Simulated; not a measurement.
# A defect in a wire: AlAs wire along [110], 2 atoms a period, H-terminated, Cu and Cu in place of neighbours As and Al

What does the defect do to the conductance?

Program: an electronic-structure code. Level of theory: DFT PBE, plane waves, PAW; relaxation of a wire's period, in the first sound run; inputs show where later runs differ. Results are calculated unless marked as measured.

**1. Set-up**

The cell holds 6 atoms: 4 H, 1 Al and 1 As. Its edges and angles: a = 10.034 Å, b = 9.364 Å, c = 4.052 Å, α = 90.0°, β = 90.0°, γ = 90.0°. Vacuum lies along a and b. The structure's axis is c.

**2. Relaxing the period**

Band widths follow the bond lengths, so the wire is relaxed first. The atoms and the third cell vector are free; the box across stays fixed as vacuum. A Fermi-Dirac smearing is set since the result may be a metal. The pressure printed is a third of the stress's trace over the whole box, vacuum included; only the stress along the axis is relaxed.

Input file input.yaml:

```yaml
crystal:
  lattice:
    - [10.034, 0.0, 0.0]
    - [0.0, 9.364, 0.0]
    - [0.0, 0.0, 4.0517218562]
  atoms:
    - { symbol: H, position: [0.338847917, 0.363092695, 0.0] }
    - { symbol: Al, position: [0.429184764, 0.499989282, 0.0] }
    - { symbol: As, position: [0.571949364, 0.499989282, 0.5] }
    - { symbol: H, position: [0.661135424, 0.364836601, 0.5] }
    - { symbol: H, position: [0.661135424, 0.635141962, 0.5] }
    - { symbol: H, position: [0.338847917, 0.636885868, 0.0] }
kpoints:
  mp_grid: { grid: [1, 1, 20] }
scf:
  occupations: { method: fermi_dirac, width: 0.05 }
hamiltonian:
  xc: pbe
relax:
  cell: { fix: [a, b, alpha, beta, gamma] }
  max_steps: 60
```

Run with:

```
$ dft run input.yaml --threads 4 --pin off --max-ram 16384MiB --backend cpu --events-out ev --progress --plain --runs-dir out
```

Numbers of over 12 decimals in the logs are rounded to 6 here.

Log:

```text
Engine: dft, aarch64-unknown-linux-gnu
Pseudopotentials: kind: paw
Pseudopotential: H, paw, valence charge 1, recommended cutoff 420 eV (normal), H.paw
Pseudopotential: Al, paw, valence charge 3, recommended cutoff 420 eV (normal), Al.paw
Pseudopotential: As, paw, valence charge 15, recommended cutoff 420 eV (normal), As.paw
Functional definition: PBE
  parameter kappa = 0.804
  parameter beta = 0.066725
  exchange = pbe_x(kappa = kappa, mu = beta*pi^2/3)
  correlation = pbe_c(beta = beta)
Crystal: 6 atoms, lattice volume = 380.693 Å³
Basis set: ecut = 420 eV, 7427 PW (Γ), exchange–correlation on 144×128×60 points (8 copies of the dense FFT grid, shifted against one another)
Bands: 17, of which v1, the nominal top of the filled ones, is band 11 counted from 1 (10 counted from 0)
Symmetry: 4 space group operations
Space group: Pmm2 (ITA 25), of the structure as read, at distance tolerance 7.2e-5 Å
k-points: 11 of 20
Non-local potential: H, projectors of the file, l = 0: 2, l = 1: 1
Non-local potential: Al, projectors of the file, l = 0: 2, l = 1: 2, l = 2: 1
Non-local potential: As, projectors of the file, l = 0: 2, l = 1: 2, l = 2: 3, l = 3: 1
PAW form: soft (Blöchl's): semilocal exchange-correlation on the pseudo side does not see the compensation charge
PAW one-centre angular grid: H, 110 points (default); XC on 64 Gauss nodes
PAW one-centre angular grid: Al, 110 points (default); XC on 64 Gauss nodes
PAW one-centre angular grid: As, 590 points (default); XC on 64 Gauss nodes
Initial density: superposition of atomic densities (neutral atoms: chi_scale 0, normalization atom), corrected by the library's trained network
Initial wavefunctions: pseudopotential atomic-orbital guess
Functional: x = pbe(κ = 0.804, μ = 0.219515), c = pbe(β = 0.066725)
SCF iter   1: F=—  HF=-5456.472514 eV  |F-HF|=—  |Δ(HF+E_count)|=         —  Δρ=2.12e-3  dr2=5.79e-2  ethr=1.77e-3  ⟨swp⟩=6.8  Hψ=1249  notcnv=0
preconditioner: auto → Resta (q_TF=auto, 1.696 Å⁻¹)  ε∞=1.5  [insulator: Δε(μ)=4.032 eV  Ē_g=9.327 eV  σ=0.050 eV  W_gap=1.00  n_scr=30 (ndim 8)  ℏωp=6.6 eV  f_vac=0.686  D(μ)=0.00/eV (n_scr^D=0)  ε∞_Penn≈1.5  vacuum switching on, ρ_ref=6.3e-3 e/Å³]
SCF iter   2: F=—  HF=-5456.458545 eV  |F-HF|=—  |Δ(HF+E_count)|=   1.40e-2  Δρ=6.21e-4  dr2=2.80e-3  ethr=2.63e-4  ⟨swp⟩=3.4  Hψ=408  notcnv=0  defer=13
SCF iter   3: F=—  HF=-5456.461052 eV  |F-HF|=—  |Δ(HF+E_count)|=   2.51e-3  Δρ=2.95e-4  dr2=4.91e-4  ethr=1.27e-5  ⟨swp⟩=2.5  Hψ=275  notcnv=0  defer=13
SCF iter   4: F=—  HF=-5456.462589 eV  |F-HF|=—  |Δ(HF+E_count)|=   1.54e-3  Δρ=4.93e-5  dr2=1.24e-5  ethr=2.23e-6  ⟨swp⟩=2.6  Hψ=290  notcnv=0  defer=13
SCF iter   5: F=—  HF=-5456.462647 eV  |F-HF|=—  |Δ(HF+E_count)|=   5.82e-5  Δρ=1.17e-5  dr2=4.93e-7  ethr=5.62e-8  ⟨swp⟩=2.0  Hψ=337  notcnv=0  defer=13
SCF iter   6: F=-5456.462648 eV  HF=-5456.462648 eV  |F-HF|=3.19e-8  |Δ(HF+E_count)|=   7.50e-7  Δρ=4.03e-6  dr2=7.00e-8  ethr=4.55e-10  ⟨swp⟩=5.0  Hψ=634  notcnv=0
SCF 1 converged in 6 iterations: F = -5456.462648 eV  dr2 = 7.00e-8
  greatest PAW one-centre occupation: 0.999 electrons in one spin orbital (limit 2), on the As atom at site 2 (counted from 0), in its partial waves of l = 2
relax step   1: F+E_penalty+E_count = -5456.46264798 eV  Δ(F+E_penalty+E_count) = +0.000e0 eV  max|allowed force component| = 7.659e-1 eV/Å  Δτ_max = 0.0000 Å  P = +0.077 GPa  Ω = 380.693 Å³  fix = [a, b, alpha, beta, gamma]  reactions: a -0.014, b -0.212 GPa  (6 SCF iters, dr2 threshold 1.00e-7 eV, accepted)
Crystal: 6 atoms, lattice volume = 385.423 Å³
Basis set: ecut = 420 eV, 7527 PW (Γ), exchange–correlation on 144×128×60 points (8 copies of the dense FFT grid, shifted against one another)
Initial density: handed on by an earlier stage of this run
Initial wavefunctions: those handed on with the density
iter 1 solved again at ethr=1.31e-3 eV; its pass at ethr=3.10e-3 eV (dr2=2.89e-1 eV) is discarded
SCF iter   1: F=—  HF=-5456.675609 eV  |F-HF|=—  |Δ(HF+E_count)|=         —  Δρ=7.83e-3  dr2=2.94e-1  ethr=1.31e-3  ⟨swp⟩=1.0  Hψ=1346  notcnv=0
preconditioner: auto → Resta (q_TF=auto, 1.693 Å⁻¹)  ε∞=1.5  [insulator: Δε(μ)=4.152 eV  Ē_g=9.325 eV  σ=0.050 eV  W_gap=1.00  n_scr=30 (ndim 8)  ℏωp=6.6 eV  f_vac=0.691  D(μ)=0.00/eV (n_scr^D=0)  ε∞_Penn≈1.5  vacuum switching on, ρ_ref=6.3e-3 e/Å³]
SCF iter   2: F=—  HF=-5456.600932 eV  |F-HF|=—  |Δ(HF+E_count)|=   7.47e-2  Δρ=3.64e-3  dr2=3.35e-2  ethr=1.31e-3  ⟨swp⟩=3.2  Hψ=352  notcnv=0
SCF iter   3: F=—  HF=-5456.599031 eV  |F-HF|=—  |Δ(HF+E_count)|=   1.90e-3  Δρ=1.06e-3  dr2=2.81e-3  ethr=1.52e-4  ⟨swp⟩=2.5  Hψ=364  notcnv=0  defer=16
SCF iter   4: F=—  HF=-5456.599457 eV  |F-HF|=—  |Δ(HF+E_count)|=   4.27e-4  Δρ=2.14e-4  dr2=1.38e-4  ethr=1.28e-5  ⟨swp⟩=2.1  Hψ=226  notcnv=0  defer=16
SCF iter   5: F=—  HF=-5456.599517 eV  |F-HF|=—  |Δ(HF+E_count)|=   5.91e-5  Δρ=3.37e-5  dr2=4.45e-6  ethr=6.29e-7  ⟨swp⟩=2.5  Hψ=262  notcnv=0  defer=16
SCF iter   6: F=-5456.599518 eV  HF=-5456.599519 eV  |F-HF|=4.22e-7  |Δ(HF+E_count)|=   1.99e-6  Δρ=8.37e-6  dr2=3.92e-7  ethr=2.73e-9  ⟨swp⟩=5.0  Hψ=654  notcnv=0
SCF 2 converged in 6 iterations: F = -5456.599518 eV  dr2 = 3.92e-7
relax step   2: F+E_penalty+E_count = -5456.59951813 eV  Δ(F+E_penalty+E_count) = -1.369e-1 eV  max|allowed force component| = 9.559e-1 eV/Å  Δτ_max = 0.1879 Å  P = -0.127 GPa  Ω = 385.423 Å³  energy of the carried Pulay correction = -6.933e-4 eV  fix = [a, b, alpha, beta, gamma]  reactions: a -0.496, b -0.268 GPa  (6 SCF iters, dr2 threshold 6.00e-7 eV, accepted)
Crystal: 6 atoms, lattice volume = 388.750 Å³
Basis set: ecut = 420 eV, 7551 PW (Γ), exchange–correlation on 144×128×60 points (8 copies of the dense FFT grid, shifted against one another)
iter 1 solved again at ethr=1.15e-4 eV; its pass at ethr=3.10e-3 eV (dr2=2.53e-2 eV) is discarded
SCF iter   1: F=—  HF=-5456.660942 eV  |F-HF|=—  |Δ(HF+E_count)|=         —  Δρ=2.69e-3  dr2=2.61e-2  ethr=1.15e-4  ⟨swp⟩=1.0  Hψ=1240  notcnv=0
preconditioner: auto → Resta (q_TF=auto, 1.691 Å⁻¹)  ε∞=1.5  [insulator: Δε(μ)=4.041 eV  Ē_g=9.417 eV  σ=0.050 eV  W_gap=1.00  n_scr=30 (ndim 8)  ℏωp=6.5 eV  f_vac=0.693  D(μ)=0.00/eV (n_scr^D=0)  ε∞_Penn≈1.5  vacuum switching on, ρ_ref=6.4e-3 e/Å³]
SCF iter   2: F=—  HF=-5456.656181 eV  |F-HF|=—  |Δ(HF+E_count)|=   4.76e-3  Δρ=1.32e-3  dr2=3.94e-3  ethr=1.15e-4  ⟨swp⟩=2.2  Hψ=282  notcnv=0
SCF iter   3: F=—  HF=-5456.656303 eV  |F-HF|=—  |Δ(HF+E_count)|=   1.22e-4  Δρ=3.15e-4  dr2=3.13e-4  ethr=1.79e-5  ⟨swp⟩=2.5  Hψ=242  notcnv=0
SCF iter   4: F=—  HF=-5456.656340 eV  |F-HF|=—  |Δ(HF+E_count)|=   3.69e-5  Δρ=5.18e-5  dr2=1.18e-5  ethr=1.42e-6  ⟨swp⟩=2.0  Hψ=227  notcnv=0
SCF iter   5: F=-5456.656345 eV  HF=-5456.656345 eV  |F-HF|=7.24e-8  |Δ(HF+E_count)|=   4.33e-6  Δρ=6.72e-6  dr2=1.58e-7  ethr=2.73e-9  ⟨swp⟩=3.9  Hψ=729  notcnv=0
SCF 3 converged in 5 iterations: F = -5456.656345 eV  dr2 = 1.58e-7
relax step   3: F+E_penalty+E_count = -5456.65634455 eV  Δ(F+E_penalty+E_count) = -5.683e-2 eV  max|allowed force component| = 6.086e-2 eV/Å  Δτ_max = 0.0781 Å  P = +0.123 GPa  Ω = 388.750 Å³  energy of the carried Pulay correction = -1.176e-3 eV  fix = [a, b, alpha, beta, gamma]  reactions: a +0.035, b +0.088 GPa  (5 SCF iters, dr2 threshold 6.00e-7 eV, accepted)
[...]
relax step   4: F+E_penalty+E_count = -5456.65942698 eV  Δ(F+E_penalty+E_count) = -3.082e-3 eV  max|allowed force component| = 2.344e-2 eV/Å  Δτ_max = 0.0079 Å  P = +0.046 GPa  Ω = 391.514 Å³  energy of the carried Pulay correction = -1.574e-3 eV  fix = [a, b, alpha, beta, gamma]  reactions: a -0.003, b +0.019 GPa  (5 SCF iters, dr2 threshold 2.32e-7 eV, accepted)
[...]
relax step   5: F+E_penalty+E_count = -5456.66033445 eV  Δ(F+E_penalty+E_count) = -9.075e-4 eV  max|allowed force component| = 2.320e-2 eV/Å  Δτ_max = 0.0121 Å  P = +0.003 GPa  Ω = 395.431 Å³  energy of the carried Pulay correction = -2.132e-3 eV  fix = [a, b, alpha, beta, gamma]  reactions: a -0.001, b -0.011 GPa  (6 SCF iters, dr2 threshold 3.76e-8 eV, accepted)
[...]
relax step   6: F+E_penalty+E_count = -5456.66031301 eV  Δ(F+E_penalty+E_count) = +2.143e-5 eV  max|allowed force component| = 2.685e-2 eV/Å  Δτ_max = 0.0068 Å  P = -0.015 GPa  Ω = 395.760 Å³  energy of the carried Pulay correction = -2.179e-3 eV  fix = [a, b, alpha, beta, gamma]  reactions: a -0.035, b +0.012 GPa  (5 SCF iters, dr2 threshold 3.36e-8 eV, accepted)
[...]
relax step   7: F+E_penalty+E_count = -5456.66040596 eV  Δ(F+E_penalty+E_count) = -9.295e-5 eV  max|allowed force component| = 4.214e-4 eV/Å  Δτ_max = 0.0025 Å  P = -0.003 GPa  Ω = 395.638 Å³  energy of the carried Pulay correction = -2.162e-3 eV  fix = [a, b, alpha, beta, gamma]  reactions: a -0.019, b +0.010 GPa  (4 SCF iters, dr2 threshold 4.51e-8 eV, accepted)
Initial wavefunctions: pseudopotential atomic-orbital guess (no wavefunctions were taken with the density)
iter 1 solved again at ethr=1.50e-7 eV; its pass at ethr=3.10e-3 eV (dr2=3.31e-5 eV) is discarded
SCF iter   1: F=—  HF=-5456.661160 eV  |F-HF|=—  |Δ(HF+E_count)|=         —  Δρ=9.45e-5  dr2=1.93e-6  ethr=1.50e-7  ⟨swp⟩=3.0  Hψ=1700  notcnv=0
preconditioner: auto → Resta (q_TF=auto, 1.686 Å⁻¹)  ε∞=1.5  [insulator: Δε(μ)=3.979 eV  Ē_g=9.350 eV  σ=0.050 eV  W_gap=1.00  n_scr=30 (ndim 8)  ℏωp=6.5 eV  f_vac=0.694  D(μ)=0.00/eV (n_scr^D=0)  ε∞_Penn≈1.5  vacuum switching on, ρ_ref=6.3e-3 e/Å³]
SCF iter   2: F=—  HF=-5456.662537 eV  |F-HF|=—  |Δ(HF+E_count)|=   1.38e-3  Δρ=4.77e-5  dr2=4.79e-7  ethr=8.77e-9  ⟨swp⟩=2.0  Hψ=258  notcnv=0
SCF iter   3: F=—  HF=-5456.663216 eV  |F-HF|=—  |Δ(HF+E_count)|=   6.79e-4  Δρ=4.81e-6  dr2=3.68e-8  ethr=2.18e-9  ⟨swp⟩=2.1  Hψ=260  notcnv=0
SCF iter   4: F=—  HF=-5456.663224 eV  |F-HF|=—  |Δ(HF+E_count)|=   7.46e-6  Δρ=1.07e-6  dr2=4.04e-9  ethr=1.67e-10  ⟨swp⟩=2.0  Hψ=308  notcnv=0
SCF iter   5: F=—  HF=-5456.663224 eV  |F-HF|=—  |Δ(HF+E_count)|=   3.56e-7  Δρ=2.91e-7  dr2=3.03e-10  ethr=1.84e-11  ⟨swp⟩=2.0  Hψ=252  notcnv=0
SCF iter   6: F=-5456.663224 eV  HF=-5456.663224 eV  |F-HF|=1.10e-9  |Δ(HF+E_count)|=  9.84e-10  Δρ=5.98e-8  dr2=1.34e-11  ethr=1.00e-12  ⟨swp⟩=5.0  Hψ=593  notcnv=0
SCF 8 converged in 6 iterations: F = -5456.663224 eV  dr2 = 1.34e-11
relax step   8: F+E_penalty+E_count = -5456.66322387 eV  Δ(F+E_penalty+E_count) = -2.818e-3 eV  max|allowed force component| = 7.145e-4 eV/Å  Δτ_max = 0.0000 Å  P = +0.003 GPa  Ω = 395.638 Å³  fix = [a, b, alpha, beta, gamma]  reactions: a -0.016, b +0.013 GPa  stress off target by 1.35e-2 GPa on what of the cell is left free  SCF on the basis re-selected at this cell (its energy is not comparable with the rows above)  (6 SCF iters)
basis re-selected at this cell: Δ(F+E_penalty+E_count) = -2.818e-3 eV, ΔP = +0.007 GPa vs the last step (what re-selecting the basis moved, of the pressure what is left beyond the Pulay correction that the steps carried, after the strain that the cell walked since its last selection, with what the two solves' SCF thresholds leave and, on support functions, any second-order correction that the steps lacked; it is no m [...]
SCF converged after 6 iterations
Free energy (F): -5456.663224 eV
Harris-Foulkes:  -5456.663224 eV  (|F-HF|=1.10e-9)
Internal energy: -5456.663224 eV  (E = F + TS)
E sigma→0 (E₀):  -5456.663224 eV
Fermi energy:    -2.857627 eV
--- Per-component energies (eV) ---
  E_band       = -487.332736
  E_kinetic    = 176.774077
  E_local      = -4704.363987  (includes V_loc(G=0)·N_el)
  E_nonlocal   = -652.994540
  E_hartree    = 2310.087685
  E_xc         = -152.363622
  E_vxc        = -151.036098  (∫ρ·V_xc dr)
  E_paw        = -2305.768767  (= ΣΔE_a)
  E_vpaw       = 224.117248  (= ΣTr[D̂ρ^β])
  E_aug_tail   = -0.004744  (compensation charges beyond the density's cutoff)
  E_ewald      = -128.029327
  E_smearing   = -0.000000  (= −TS)
  E_closure    = -0.000000  (closes the sum)
  Σ components = -5456.663224   (vs F -5456.663224, Δ=0.00e0)
--- Forces (eV/Å), atoms counted from 1 ---
  atom   1  H      0.00036616     0.00046523     0.00000000
  atom   2  Al     0.00026431    -0.00000000     0.00000000
  atom   3  As     0.00038081     0.00000000     0.00000000
  atom   4  H     -0.00068811     0.00071454    -0.00000000
  atom   5  H     -0.00068811    -0.00071454    -0.00000000
  atom   6  H      0.00036616    -0.00046523     0.00000000
  max |Σ_I F_I| component: 1.23e-6 eV/Å
--- Stress (GPa, compression-positive) ---
       -0.016018      -0.000000      -0.000000
       -0.000000       0.012698       0.000000
       -0.000000       0.000000       0.013515
  P = ⅓ Tr σ = 0.0034 GPa (0.034 kbar)
--- Relaxed structure (7 steps of the walk, 7 accepted, 1 SCFs on fresh bases) ---
  F+E_penalty+E_count = -5456.66322387 eV   max|allowed force component| = 7.145e-4 eV/Å   (the final SCF, on the basis selected at the relaxed cell)
  cell:  # Å, volume = 395.6377 Å³
    - [10.034, 0, 0]
    - [0, 9.364, 0]
    - [0, 0, 4.210776]
  atoms:
    - { symbol: H, position: [0.348032, 0.349565, 0] }
    - { symbol: Al, position: [0.422466, 0.499989, 0] }
    - { symbol: As, position: [0.561290, 0.499989, 0.5] }
    - { symbol: H, position: [0.660640, 0.378138, 0.5] }
    - { symbol: H, position: [0.660640, 0.621841, 0.5] }
    - { symbol: H, position: [0.348032, 0.650413, 0] }
```

It took 14 s on 4 threads of Arm Neoverse V1, shared host; peak memory 0.57 GiB.

Relaxation path:

```csv
step,energy less that of the first step (eV),largest force component (eV/Å),pressure (GPa),volume (Å³)
1,0.0000,0.7659,0.08,380.69
2,-0.1369,0.9559,-0.13,385.42
3,-0.1937,0.0609,0.12,388.75
4,-0.1968,0.0234,0.05,391.51
5,-0.1977,0.0232,0.00,395.43
6,-0.1977,0.0268,-0.02,395.76
7,-0.1978,0.0004,0.00,395.64
8*,-0.2006,0.0007,0.00,395.64
```

Relaxation steps marked * repeat the geometry before them on a plane-wave basis chosen anew for their cell, so energy and pressure can jump there.

Forces are held to the 4 operations that the run works with; a distortion that breaks them can't arise in this run.

| cell as run | before | after | change |
| --- | --- | --- | --- |
| c (Å) | 4.052 | 4.211 | +3.9 % |

The atoms that moved most (Å, along periodic axes as changes of fractional coordinates times the final cell, across vacuum about the mean position):

| atom | dx | dy | dz | length |
| --- | --- | --- | --- | --- |
| H6 | 0.092 | 0.127 | 0.000 | 0.157 |
| H1 | 0.092 | -0.127 | 0.000 | 0.157 |
| H4 | -0.005 | 0.125 | 0.000 | 0.125 |
| H5 | -0.005 | -0.125 | 0.000 | 0.125 |
| As3 | -0.107 | 0.000 | 0.000 | 0.107 |
| Al2 | -0.067 | 0.000 | 0.000 | 0.067 |

The relaxed structure:

```xyz
6
Lattice="10.0340 0.0000 0.0000 0.0000 9.3640 0.0000 0.0000 0.0000 4.2108" Properties=species:S:1:pos:R:3
H     3.4922    3.2733    0.0000
Al    4.2390    4.6819    0.0000
As    5.6320    4.6819    2.1054
H     6.6289    3.5409    2.1054
H     6.6289    5.8229    2.1054
H     3.4922    6.0905    0.0000
```

This step gave:

- cell length along the wire: 4.211 Å

The cell's length comes to 4.211 Å with spin left out.

(Continued in part 2 of 4.)

[Logs are printed without paths, hosts, clocks, repeated set-up lines and the standing remarks that a program may print on its own settings, such as how far it seeks lower states.]

[Hosts, paths, dates, database ids (printed as entryN), source tags and the programs' standing remarks are cut or masked in the printed files.]
